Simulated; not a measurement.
## free-standing triangular Fe monolayer: parallel and opposed starts

A self-consistent run ends on one state, which hangs on the start. Several orders of free-standing triangular Fe monolayer are therefore started and their energies compared.

Calculated with an electronic-structure code; PBE; plane-wave spin-polarised DFT, collinear, PAW, relaxation of atoms; PAW set soft_1.

## Step 1: Set-up

The cell holds 1 atom: 1 Fe. Cell: a = 2.822 Å, b = 2.822 Å, c = 14.000 Å, α = 90.0°, β = 90.0°, γ = 120.0°. model lattice. Vacuum lies along c.

## Step 2: Coarse relaxation

input.yaml reads:

```yaml
crystal:
  lattice:
    - [2.822, 0.0, 0.0]
    - [-1.411, 2.443924, 0.0]
    - [0.0, 0.0, 14.0]
  atoms:
    - { symbol: Fe, position: [0.0, 0.0, 0.5], spin: 2.8 }
magnetization:
  spin_polarized: true
kpoints:
  mp_grid: { grid: [12, 12, 1] }
hamiltonian:
  xc: pbe
  pseudopotentials: { kind: paw, paw: { folder: soft_1 } }
scf:
  occupations: { method: fermi_dirac, width: 0.05 }
  lower_state_search: "off"
relax:
  adjacent_minimum: "off"
  f_tol: 0.05
  max_steps: 40
```

Command:

```console
dft run input.yaml --threads 4 --pin off --max-ram 8192MiB --backend cpu --events-out ev --progress --plain --runs-dir out
```

Numbers of over 12 decimals in the logs are rounded to 6 here.

The log of the run:

```text
Engine: dft, aarch64-unknown-linux-gnu
Pseudopotentials: kind: paw
Pseudopotential: Fe, paw, valence charge 16, recommended cutoff 420 eV (normal), soft_1/Fe.paw
Functional definition: PBE
  parameter kappa = 0.804
  parameter beta = 0.066725
  exchange = pbe_x(kappa = kappa, mu = beta*pi^2/3)
  correlation = pbe_c(beta = beta)
Crystal: 1 atoms, lattice volume = 96.555 Å³
Basis set: ecut = 420 eV, 1883 PW (Γ), exchange–correlation on 40×40×192 points (8 copies of the dense FFT grid, shifted against one another)
Bands: 14, of which v1, the nominal top of the filled ones, is band 8 counted from 1 (7 counted from 0)
Symmetry: 24 space group operations
Space group: P6/mmm (ITA 191), of the structure as read, at distance tolerance 4.6e-5 Å
Magnetic group: BNS 191.233 (UNI 1463), of the structure as read, at distance tolerance 4.6e-5 Å
k-points: 19 of 144
Non-local potential: Fe, projectors of the file, l = 0: 3, l = 1: 2, l = 2: 3, l = 3: 1
PAW form: soft (Blöchl's): semilocal exchange-correlation on the pseudo side does not see the compensation charge
PAW one-centre angular grid: Fe, 590 points (default); XC on 64 Gauss nodes
Initial density: superposition of atomic densities (neutral atoms: chi_scale 0, normalization atom)
Starting moments: Σ|m| = 2.8 μB on 1 of 1 site
Initial wavefunctions: pseudopotential atomic-orbital guess
Functional: x = pbe(κ = 0.804, μ = 0.219515), c = pbe(β = 0.066725)
SCF iter   1: F=—  HF=-4478.553629 eV  |F-HF|=—  |Δ(HF+E_count)|=         —  Δρ=2.98e-2 (↑2.98e-2 ↓2.28e-2)  dr2=2.16e0  dr2_m=1.99e-1  M=2.982 μB ∫|m|=2.985 μB  β_m=1.00  ethr=3.10e-3  ⟨swp⟩=5.9  Hψ=2999  notcnv=0
preconditioner: auto → LDOS  [metal: Δε(μ)=0.039 eV  Ē_g=7.651 eV  σ=0.050 eV  W_gap=0.19  n_scr=8 (ndim 8)  ℏωp=10.7 eV  f_vac=0.682  D(μ)=2.48/eV (n_scr^D=8)]
spin=Collinear: LDOS preconditioning applied to the charge; magnetization (m = ρ↑ − ρ↓) channel mixes plain (no charge-response kernel on spin).
SCF iter   2: F=—  HF=-4478.393462 eV  |F-HF|=—  |Δ(HF+E_count)|=   1.60e-1  Δρ=1.65e-2 (↑1.65e-2 ↓7.70e-3)  dr2=6.56e-1  dr2_m=7.11e-2  M=3.137 μB ∫|m|=3.160 μB  β_m=1.00  ethr=3.10e-3  ⟨swp⟩=2.6  Hψ=1236  notcnv=0  defer=17
SCF iter   3: F=—  HF=-4478.264085 eV  |F-HF|=—  |Δ(HF+E_count)|=   1.29e-1  Δρ=6.04e-3 (↑6.04e-3 ↓4.50e-3)  dr2=1.60e-1  dr2_m=1.34e-2  M=3.176 μB ∫|m|=3.208 μB  β_m=1.00  ethr=3.10e-3  ⟨swp⟩=2.2  Hψ=790  notcnv=0  defer=16
SCF iter   4: F=—  HF=-4478.275497 eV  |F-HF|=—  |Δ(HF+E_count)|=   1.14e-2  Δρ=5.05e-3 (↑2.62e-3 ↓5.05e-3)  dr2=2.33e-2  dr2_m=5.04e-3  M=3.185 μB ∫|m|=3.236 μB  β_m=1.00  ethr=1.00e-3  ⟨swp⟩=2.4  Hψ=932  notcnv=0  defer=14
SCF iter   5: F=—  HF=-4478.316810 eV  |F-HF|=—  |Δ(HF+E_count)|=   4.13e-2  Δρ=1.58e-3 (↑1.58e-3 ↓1.51e-3)  dr2=5.27e-3  dr2_m=7.18e-4  M=3.186 μB ∫|m|=3.248 μB  β_m=1.00  ethr=1.45e-4  ⟨swp⟩=2.4  Hψ=998  notcnv=0  defer=14
SCF iter   6: F=—  HF=-4478.335481 eV  |F-HF|=—  |Δ(HF+E_count)|=   1.87e-2  Δρ=1.03e-3 (↑1.03e-3 ↓9.81e-4)  dr2=5.66e-4  dr2_m=6.21e-4  M=3.189 μB ∫|m|=3.261 μB  β_m=1.00  ethr=3.29e-5  ⟨swp⟩=2.2  Hψ=859  notcnv=0  defer=14
SCF iter   7: F=—  HF=-4478.346032 eV  |F-HF|=—  |Δ(HF+E_count)|=   1.06e-2  Δρ=4.81e-4 (↑2.67e-4 ↓4.81e-4)  dr2=1.90e-4  dr2_m=9.21e-5  M=3.190 μB ∫|m|=3.267 μB  β_m=1.00  ethr=3.54e-6  ⟨swp⟩=2.3  Hψ=1089  notcnv=0  defer=15
SCF iter   8: F=—  HF=-4478.352301 eV  |F-HF|=—  |Δ(HF+E_count)|=   6.27e-3  Δρ=3.41e-4 (↑2.48e-4 ↓3.41e-4)  dr2=4.33e-5  dr2_m=6.64e-5  M=3.191 μB ∫|m|=3.271 μB  β_m=0.30  ethr=1.19e-6  ⟨swp⟩=2.1  Hψ=950  notcnv=0  defer=15
Mixer restart at iter 8: flushing history
spin-set hold released at iteration 8 (site moments contracting): the magnetisation degrees of freedom join the quasi-Newton model from the next iteration; the mixer history was flushed
SCF iter   9: F=—  HF=-4478.356039 eV  |F-HF|=—  |Δ(HF+E_count)|=   3.74e-3  Δρ=4.52e-4 (↑2.84e-4 ↓4.52e-4)  dr2=6.21e-5  dr2_m=1.12e-4  M=3.193 μB ∫|m|=3.274 μB  β_m=0.65  ethr=2.70e-7  ⟨swp⟩=2.0  Hψ=950  notcnv=0  defer=15
SCF iter  10: F=—  HF=-4478.359963 eV  |F-HF|=—  |Δ(HF+E_count)|=   3.92e-3  Δρ=2.89e-4 (↑2.36e-4 ↓2.89e-4)  dr2=3.30e-5  dr2_m=5.70e-5  M=3.195 μB ∫|m|=3.283 μB  β_m=0.82  ethr=2.70e-7  ⟨swp⟩=2.5  Hψ=1051  notcnv=0  defer=15
SCF iter  11: F=—  HF=-4478.359997 eV  |F-HF|=—  |Δ(HF+E_count)|=   3.40e-5  Δρ=1.67e-4 (↑1.01e-4 ↓1.67e-4)  dr2=5.90e-5  dr2_m=1.08e-6  M=3.195 μB ∫|m|=3.285 μB  β_m=0.66  ethr=2.06e-7  ⟨swp⟩=2.0  Hψ=937  notcnv=0  defer=15
SCF iter  12: F=—  HF=-4478.359985 eV  |F-HF|=—  |Δ(HF+E_count)|=   1.19e-5  Δρ=2.21e-5 (↑2.21e-5 ↓1.85e-5)  dr2=2.63e-6  dr2_m=1.57e-7  M=3.194 μB ∫|m|=3.284 μB  β_m=0.83  ethr=2.06e-7  ⟨swp⟩=2.2  Hψ=709  notcnv=0  defer=15
SCF iter  13: F=—  HF=-4478.359988 eV  |F-HF|=—  |Δ(HF+E_count)|=   2.42e-6  Δρ=1.76e-5 (↑1.76e-5 ↓1.70e-5)  dr2=1.38e-6  dr2_m=2.52e-8  M=3.194 μB ∫|m|=3.284 μB  β_m=0.91  ethr=1.64e-8  ⟨swp⟩=2.1  Hψ=676  notcnv=0  defer=15
SCF iter  14: F=-4478.359988 eV  HF=-4478.359988 eV  |F-HF|=1.36e-8  |Δ(HF+E_count)|=   2.96e-7  Δρ=3.32e-6 (↑1.12e-6 ↓3.32e-6)  dr2=1.26e-8  dr2_m=1.90e-9  M=3.194 μB ∫|m|=3.284 μB  ethr=6.25e-10  ⟨swp⟩=3.3  Hψ=1885  notcnv=0
SCF 1 converged in 14 iterations: F = -4478.359988 eV  dr2 = 1.26e-8
[...]
relax step   1: F+E_penalty+E_count = -4478.35998790 eV  Δ(F+E_penalty+E_count) = +0.000e0 eV  max|allowed force component| = 0.000e0 eV/Å  Δτ_max = 0.0000 Å  (14 SCF iters, accepted)
SCF converged after 14 iterations
Magnetization: 3.1940 μB (9.5970 up, 6.4030 down)
Absolute magnetization: 3.2839 μB (∫|ρ↑−ρ↓|, with the PAW one-centre terms)
Spin contamination: 0.0656 ħ² per cell (⟨S²⟩ above its minimum at these occupations)
Per-site moments (μB) at R_I (Å): [(3.175650, 1.164075)]
Free energy (F): -4478.359988 eV
Harris-Foulkes:  -4478.359988 eV  (|F-HF|=1.36e-8)
Internal energy: -4478.342115 eV  (E = F + TS)
E sigma→0 (E₀):  -4478.351052 eV
Entropy (-TS):   -0.017873 eV (-17.873 meV/atom)
Fermi energy:    -1.261011 eV
--- Per-component energies (eV) ---
  E_band       = -529.791455
  E_kinetic    = 322.270897
  E_local      = -8861.213913  (includes V_loc(G=0)·N_el)
  E_nonlocal   = 295.969457
  E_hartree    = 4089.940887
  E_xc         = -105.706137
  E_vxc        = -135.352413  (∫ρ·V_xc dr)
  E_paw        = -1385.740990  (= ΣΔE_a)
  E_vpaw       = -331.338880  (= ΣTr[D̂ρ^β])
  E_aug_tail   = -0.001047  (compensation charges beyond the density's cutoff)
  E_ewald      = 1166.138730
  E_smearing   = -0.017873  (= −TS)
  E_closure    = 0.000000  (closes the sum)
  Σ components = -4478.359988   (vs F -4478.359988, Δ=0.00e0)
--- Forces (eV/Å), atoms counted from 1 ---
  atom   1  Fe    -0.00000000     0.00000000     0.00000000
  max |Σ_I F_I| component: 6.60e-28 eV/Å
--- Relaxed structure (1 steps of the walk, 1 accepted, 0 SCFs on fresh bases) ---
  F+E_penalty+E_count = -4478.35998790 eV   max|allowed force component| = 0.000e0 eV/Å
  atoms:
    - { symbol: Fe, position: [0.0, 0.0, 0.500000] }
```

Run time: 1.3 s. Hardware: 4 threads of Arm Neoverse V2, shared host; peak memory 0.32 GiB; 3.9 s of CPU time.

The forces vanish from the start, and no atom moves.

## Step 3: Relaxing the structure

input.yaml, the sections that differ from step 2:

```yaml
crystal:
  lattice:
    - [2.82200018, 0.0, 0.0]
    - [-1.41100009, 2.44392384, 0.0]
    - [0.0, 0.0, 14.0]
  atoms:
    - { symbol: Fe, position: [0.0, 0.0, 0.5], spin: 2.8 }
kpoints:
  mp_grid: { grid: [18, 18, 1] }
relax:
  adjacent_minimum: "off"
  f_tol: 0.01
  max_steps: 60
# magnetization, hamiltonian, scf: as in step 2
```

The log of the run:

```text
[...]
Crystal: 1 atoms, lattice volume = 96.555 Å³
Basis set: ecut = 420 eV, 1883 PW (Γ), exchange–correlation on 40×40×192 points (8 copies of the dense FFT grid, shifted against one another)
Bands: 14, of which v1, the nominal top of the filled ones, is band 8 counted from 1 (7 counted from 0)
Symmetry: 24 space group operations
[...]
k-points: 37 of 324
[...]
Starting moments: Σ|m| = 2.8 μB on 1 of 1 site
[...]
SCF iter   1: F=—  HF=-4478.567935 eV  |F-HF|=—  |Δ(HF+E_count)|=         —  Δρ=3.00e-2 (↑3.00e-2 ↓2.26e-2)  dr2=2.10e0  dr2_m=2.16e-1  M=3.012 μB ∫|m|=3.014 μB  β_m=1.00  ethr=3.10e-3  ⟨swp⟩=6.0  Hψ=5822  notcnv=0
[...]
SCF iter  12: F=-4478.358418 eV  HF=-4478.358418 eV  |F-HF|=1.89e-8  |Δ(HF+E_count)|=   7.43e-7  Δρ=3.65e-6 (↑2.95e-6 ↓3.65e-6)  dr2=2.00e-8  dr2_m=4.70e-9  M=3.074 μB ∫|m|=3.222 μB  ethr=6.25e-10  ⟨swp⟩=3.7  Hψ=3788  notcnv=0
SCF 1 converged in 12 iterations: F = -4478.358418 eV  dr2 = 2.00e-8
[...]
relax step   1: F+E_penalty+E_count = -4478.35841813 eV  Δ(F+E_penalty+E_count) = +0.000e0 eV  max|allowed force component| = 0.000e0 eV/Å  Δτ_max = 0.0000 Å  (12 SCF iters, accepted)
SCF converged after 12 iterations
Magnetization: 3.0738 μB (9.5369 up, 6.4631 down)
Absolute magnetization: 3.2216 μB (∫|ρ↑−ρ↓|, with the PAW one-centre terms)
[...]
Per-site moments (μB) at R_I (Å): [(3.095220, 1.164075)]
Free energy (F): -4478.358418 eV
[...]
Internal energy: -4478.341075 eV  (E = F + TS)
E sigma→0 (E₀):  -4478.349747 eV
Entropy (-TS):   -0.017343 eV (-17.343 meV/atom)
Fermi energy:    -1.249790 eV
[...]
--- Relaxed structure (1 steps of the walk, 1 accepted, 0 SCFs on fresh bases) ---
  F+E_penalty+E_count = -4478.35841813 eV   max|allowed force component| = 0.000e0 eV/Å
  atoms:
    - { symbol: Fe, position: [0.0, 0.0, 0.5] }
```

Elapsed: 1.7 s, on 4 threads; peak memory 0.36 GiB.

The forces vanish from the start, and no atom moves.

## Step 4: Order 1, typed as ferro +

The first start has every moment pointing the same way.

input.yaml, as its differences from that of step 3:

```diff
@@ -17,5 +17,6 @@
   lower_state_search: "off"
-relax:
-  adjacent_minimum: "off"
-  f_tol: 0.01
-  max_steps: 60
+checkpoint:
+  write: ground.run
+  compress: false
+  write_wavefunctions: false
+  write_every: 100000
```

The log of the run:

```text
[...]
Crystal: 1 atoms, lattice volume = 96.555 Å³
Basis set: ecut = 420 eV, 1883 PW (Γ)
Bands: 14, of which v1, the nominal top of the filled ones, is band 8 counted from 1 (7 counted from 0)
Symmetry: 24 space group operations
[...]
k-points: 37 of 324
[...]
Starting moments: Σ|m| = 2.8 μB on 1 of 1 site
[...]
SCF iter   1: F=—  HF=-4478.567921 eV  |F-HF|=—  |Δ(HF+E_count)|=         —  Δρ=3.00e-2 (↑3.00e-2 ↓2.26e-2)  dr2=2.10e0  dr2_m=2.16e-1  M=3.012 μB ∫|m|=3.014 μB  β_m=1.00  ethr=3.10e-3  ⟨swp⟩=6.0  Hψ=5819  notcnv=0
[...]
SCF iter  13: F=-4478.358409 eV  HF=-4478.358409 eV  |F-HF|=2.35e-9  |Δ(HF+E_count)|=   2.19e-8  Δρ=1.21e-6 (↑4.05e-7 ↓1.21e-6)  dr2=8.13e-10  dr2_m=4.13e-10  M=3.074 μB ∫|m|=3.222 μB  ethr=1.18e-10  ⟨swp⟩=1.0  Hψ=2691  notcnv=0
SCF 1 converged in 13 iterations: F = -4478.358409 eV  dr2 = 8.13e-10
[...]
SCF converged after 13 iterations
an eigenvalue changed by more than its tolerance at an iteration that met the thresholds in force, so the SCF went on 1 time: the last check found none over its tolerance
Magnetization: 3.0738 μB (9.5369 up, 6.4631 down)
Absolute magnetization: 3.2216 μB (∫|ρ↑−ρ↓|, with the PAW one-centre terms)
[...]
Per-site moments (μB) at R_I (Å): [(3.095210, 1.164075)]
Free energy (F): -4478.358409 eV
[...]
Internal energy: -4478.341068 eV  (E = F + TS)
E sigma→0 (E₀):  -4478.349738 eV
Entropy (-TS):   -0.017342 eV (-17.342 meV/atom)
Fermi energy:    -1.249977 eV
[...]
```

It took 2 s on 4 threads; peak memory 0.35 GiB.

Reading the cycles: dr2 is the Hartree energy of the density residual (eV), the measure of convergence; HF is the Harris–Foulkes estimate of the energy, which meets the free energy F at convergence.

Site moment by atom:

| atom | site moment (μB) |
| --- | --- |
| Fe1 | 3.10 |

The run ends ferromagnetic, with moments up to 3.10 μB.

## Step 5: Run 2 (antiferro q=(0,1/2,0) +−)

Wavevectors q are in fractions of the reciprocal vectors of the first cell as typed.

Now an order with opposed moments, at the same cutoff and smearing.

This order needs a doubled cell of 2 atoms.

input.yaml, the sections that differ from step 4:

```yaml
crystal:
  lattice:
    - [2.82200018, 0.0, 0.0]
    - [-2.82200018, 4.88784768, 0.0]
    - [0.0, 0.0, 14.0]
  atoms:
    - { symbol: Fe, position: [0.0, 0.0, 0.5], spin: 2.8 }
    - { symbol: Fe, position: [0.0, 0.5, 0.5], spin: -2.8 }
kpoints:
  mp_grid: { grid: [18, 9, 1] }
# magnetization, hamiltonian, scf, checkpoint: as in step 4
```

The log of the run:

```text
[...]
Crystal: 2 atoms, lattice volume = 193.109 Å³
Basis set: ecut = 420 eV, 3767 PW (Γ)
Bands: 23, of which v1, the nominal top of the filled ones, is band 16 counted from 1 (15 counted from 0)
Symmetry: 8 space group operations
[...]
k-points: 50 of 162
[...]
Starting moments: Σ|m| = 5.6 μB on 2 of 2 sites
Starting magnetic order: antiferromagnet; a translation exchanges its spin sublattices: spin-degenerate at every k-point
[...]
SCF iter   1: F=—  HF=-8956.775135 eV  |F-HF|=—  |Δ(HF+E_count)|=         —  Δρ=2.68e-2 (↑2.68e-2 ↓2.68e-2)  dr2=4.14e0  dr2_m=4.43e-1  M=0.000 μB ∫|m|=6.040 μB  β_m=1.00  ethr=3.10e-3  ⟨swp⟩=7.3  Hψ=5704  notcnv=0
[...]
SCF iter  14: F=-8956.406675 eV  HF=-8956.406675 eV  |F-HF|=3.29e-8  |Δ(HF+E_count)|=   5.43e-7  Δρ=6.38e-6 (↑6.38e-6 ↓6.38e-6)  dr2=6.82e-8  dr2_m=2.76e-8  M=0.000 μB ∫|m|=6.605 μB  ethr=3.13e-10  ⟨swp⟩=1.8  Hψ=3562  notcnv=0
SCF 1 converged in 14 iterations: F = -8956.406675 eV  dr2 = 6.82e-8
[...]
SCF converged after 14 iterations
Magnetization: 0.0000 μB (16.0000 up, 16.0000 down)
Absolute magnetization: 6.6049 μB (∫|ρ↑−ρ↓|, with the PAW one-centre terms)
[...]
Per-site moments (μB) at R_I (Å): [(3.137905, 1.164075), (-3.137905, 1.164075)]
Free energy (F): -8956.406675 eV
[...]
Internal energy: -8956.364314 eV  (E = F + TS)
E sigma→0 (E₀):  -8956.385495 eV
Entropy (-TS):   -0.042361 eV (-21.180 meV/atom)
Fermi energy:    -1.270965 eV
[...]
```

Wall time 3.4 s (4 threads); peak memory 0.6 GiB; 13 s of CPU time.

Site moment by atom:

| atom | site moment (μB) |
| --- | --- |
| Fe1 | 3.14 |
| Fe2 | -3.14 |

The run ends antiferromagnetic, with moments up to 3.14 μB, 155 meV an atom above the first run in free energy.

## Step 6: Ranking

Lowest of the starts tried; no proof of the ground state. Ranking, by row:

| typed order | final state | order kept | energy over the lowest (meV an atom) | energy (meV a magnetic atom) | largest moment (μB) | net moment (μB a cell) | atoms |
| --- | --- | --- | --- | --- | --- | --- | --- |
| ferro + | ferromagnetic | yes | 0 | 0 | 3.095 | 3.074 | 1 |
| antiferro q=(0,1/2,0) +- | antiferromagnetic | yes | 155.1 | 155.1 | 3.138 | 0 | 2 |

## Step 7: Outcome

- lowest state found: ferromagnetic (typed ferro +)
- largest site moment in that state: 3.10 μB
- net moment a cell in that state: 3.07 μB
- next state: antiferromagnetic, 155 meV a magnetic atom higher

What this shows: Of the runs that finished, the ferromagnetic state from the start «ferro +» lies lowest, with moments up to 3.10 μB, 155 meV a magnetic atom below the next, an antiferromagnetic state. The moments on Fe change by no more than 2 % between the orders, so they keep their size.

What this leaves open: Only free energies at a smearing of 0.05 eV are compared; with states at the Fermi level the differences shift at zero width. Only 2 distinct collinear end states were compared; further patterns, canted and longer-period orders are not in the ranking. The program's own search for lower states was off in the run that this rests on.

[Logs and program files are shortened in this print: banners, set-up blocks, solver, clock and traceback lines can be left out without a mark of their own.]

[Logs are printed without paths, hosts, clocks, repeated set-up lines and the standing remarks that a program may print on its own settings, such as how far it seeks lower states.]

[Hosts, paths, dates, database ids (printed as entryN), source tags and the programs' standing remarks are cut or masked in the printed files.]

[Where a cell is said to come from a database of computed structures, the database is the Materials Project.]
